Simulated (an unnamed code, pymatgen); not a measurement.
# From a powder pattern to the unit cell

The list is the powder pattern of one crystalline phase, taken with X-rays of λ = 0.5 Å. Its formula is Li2Cu. Its calculated density is 2.68 g/cm³.

The pattern is calculated, not measured: kinematic powder X-ray diffraction, neutral independent atoms without anomalous dispersion, Lorentz-polarisation factor of an unpolarised beam without monochromator (pymatgen; isotropic B of 0.41 Å² (Cu) and 0.72 Å² (Li)). Listed are the 25 strongest lines between 2° and 30°.

| 2θ (°) | I |
| --- | --- |
| 6.517 | 100.0 |
| 9.222 | 40.3 |
| 11.592 | 9.4 |
| 13.055 | 19.9 |
| 13.310 | 37.6 |
| 14.604 | 30.6 |
| 14.832 | 29.3 |
| 17.493 | 13.9 |
| 18.503 | 5.3 |
| 18.685 | 20.6 |
| 19.637 | 3.7 |
| 20.710 | 9.1 |
| 21.889 | 7.9 |
| 22.862 | 7.7 |
| 23.653 | 4.8 |
| 23.797 | 9.4 |
| 24.224 | 4.4 |
| 25.111 | 3.5 |
| 26.415 | 7.1 |
| 26.803 | 3.4 |
| 27.108 | 3.4 |
| 27.613 | 6.3 |
| 28.811 | 2.2 |
| 29.453 | 1.8 |
| 29.570 | 3.6 |

**Task.** Index the lines, give the cell and say what the absences tell of the space group.

A cell with tetragonal axes accounts for every line: 1/d² = (h² + k²)/a² + l²/c². Least squares over the listed lines gives 1/a² = 0.025848 and 1/c² = 0.040795 Å⁻².

| 2θ (°) | 1/d² obs | hkl | 1/d² calc |
| --- | --- | --- | --- |
| 6.517 | 0.05169 | 110 | 0.05170 |
| 9.222 | 0.10340 | 200 | 0.10339 |
| 11.592 | 0.16317 | 002 | 0.16318 |
| 13.055 | 0.20677 | 220 | 0.20678 |
| 13.310 | 0.21489 | 112 | 0.21488 |
| 14.604 | 0.25847 | 310 | 0.25848 |
| 14.832 | 0.26656 | 202 | 0.26657 |
| 17.493 | 0.36997 | 222 | 0.36996 |
| 18.503 | 0.41354 | 400 | 0.41356 |
| 18.685 | 0.42165 | 312 | 0.42166 |
| 19.637 | 0.46527 | 330 | 0.46526 |
| 20.710 | 0.51694 | 420 | 0.51695 |
| 21.889 | 0.57674 | 402 | 0.57674 |
| 22.862 | 0.62845 | 332 | 0.62844 |

(The table shows the first 14 lines; the rest index alike.) Cell: a = 6.2200 Å, c = 4.9510 Å; volume 191.5 Å³.

A caution: the listed lines alone also index on a primitive cell 2 times smaller. The lines that need the cell above are too weak to be listed or lie outside the range, so it follows only from the chemistry or from better data.

In the true cell: All indices obey h+k+l=2n, so the lattice is body-centred (I). Further conditions: 0kl: l=2n (conditions on zones mark glide planes, those on rows screw axes). Absences alone leave I4cm, I-4c2 and I4/mcm; intensities must choose among them.

Z = ρV/(1.6605 M) = 2.68 × 191.5/(1.6605 × 77.43) = 3.99, so Z = 4.

The structure behind the pattern is Li₂Cu in I4/mcm (no. 140):

```
site  atom       x       y    z
  4a    Cu       0       0  1/4
  8h    Li  0.1669  0.3331    0
```

The structure is made up (other elements in a known structure type) and was relaxed with DFT (PBE) in that symmetry; it need not be stable.

What the underlying runs cost (Li2Cu), all on 4 threads of Arm Neoverse V2, shared host:

| program | run | level | atoms | k-mesh | cutoff | wall time |
| --- | --- | --- | --- | --- | --- | --- |
| pymatgen | X-ray powder pattern | – | – | – | – | 1.1 s |
| unnamed code | cell relaxation | PBE, spin-polarised | 6 | 7×7×7 | 420 eV | 21 s |

[Logs are printed without paths, hosts, clocks, repeated set-up lines and the standing remarks that a program may print on its own settings, such as how far it seeks lower states.]

[A formula made up here can match a known compound.]
